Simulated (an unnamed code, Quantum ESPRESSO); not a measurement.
**ZnS (111), zinc blende: biaxial strain and the free axis**

A thin film takes the in-plane lattice of its substrate and is free along the normal. How do the free axis and the stress follow the misfit? The strained cell has c along the film normal; unstrained it is a = 3.7877 Å, b = 3.7877 Å, c = 9.2779 Å, α = 90.00°, β = 90.00°, γ = 120.00°, with 6 atoms.

Calculated with the unnamed code, PBEsol, PAW files of the set soft_1, cutoff 600 eV, Fermi–Dirac smearing 0.02 eV, k-mesh 8×8×3, no spin polarisation, no spin-orbit coupling.

Relaxed positions at 0 %:

```
atom       x       y       z
  Zn  0.0000  0.0000  0.0000
  Zn  0.3333  0.6667  0.3333
  Zn  0.6667  0.3333  0.6667
   S  0.0000  0.0000  0.7500
   S  0.3333  0.6667  0.0833
   S  0.6667  0.3333  0.4167
```

```
ε∥ (%)   a (Å)   c (Å)  ε⊥ (%)  σ (GPa, tension positive)
    −3  3.6741  9.4667   2.034                      −5.15
    −2  3.7119  9.4009   1.326                      −3.37
    −1  3.7498  9.3387   0.655                      −1.64
     0  3.7877  9.2779   0.000                       0.00
     1  3.8256  9.2186  −0.640                       1.56
     3  3.9013  9.1066  −1.847                       4.40
```

**Question.** A film of this kind shows the reflection with d = c/9 at 2θ = 98.353° (Cu Kα1, λ = 1.5406 Å). What are its in-plane strain and stress?

Least squares with y = y0 + y1 ε + y2 ε² (ε in %) gives ε⊥ = −0.003 + (−0.6463) ε + (0.0106) ε² and σ = 0.00 + (1.594) ε + (−0.042) ε² GPa. The linear terms put the ratio of free to applied strain at −0.646 and the biaxial modulus at 159 GPa.

Bragg's law gives c = 9λ/(2 sin θ) = 9.1614 Å, so ε⊥ = −1.255 %. Solving the quadratic for the root near zero gives ε∥ = 2.00 % and σ = 3.02 GPa. The run was made at +2 % and its stress is 3.03 GPa.

The negative ε² term means that the crystal stiffens in compression and softens in tension.

The same fit over all rows at other levels or in other programs gives the strain ratio = −0.657 with PBEsol (Quantum ESPRESSO, GBRV).

Measured cost of this study's runs, whether or not they are used above (PBEsol, ZnS), on shared hosts:

| program | run | atoms | k-mesh | cutoff | hardware | runs | wall time |
| --- | --- | --- | --- | --- | --- | --- | --- |
| unnamed code | cell relaxation | 2 | 9×9×9 | 600 eV | 4 threads of Arm Neoverse V2 | 1 | 4.3 s |
| unnamed code | cell relaxation and bands | 6 | 8×8×3 | 600 eV | 4 threads of Arm Neoverse V2 | 7 | 16 to 23 s each |

[Logs are printed without paths, hosts, clocks, repeated set-up lines and the standing remarks that a program may print on its own settings, such as how far it seeks lower states.]

[This study's Quantum ESPRESSO runs used version 7.5.]
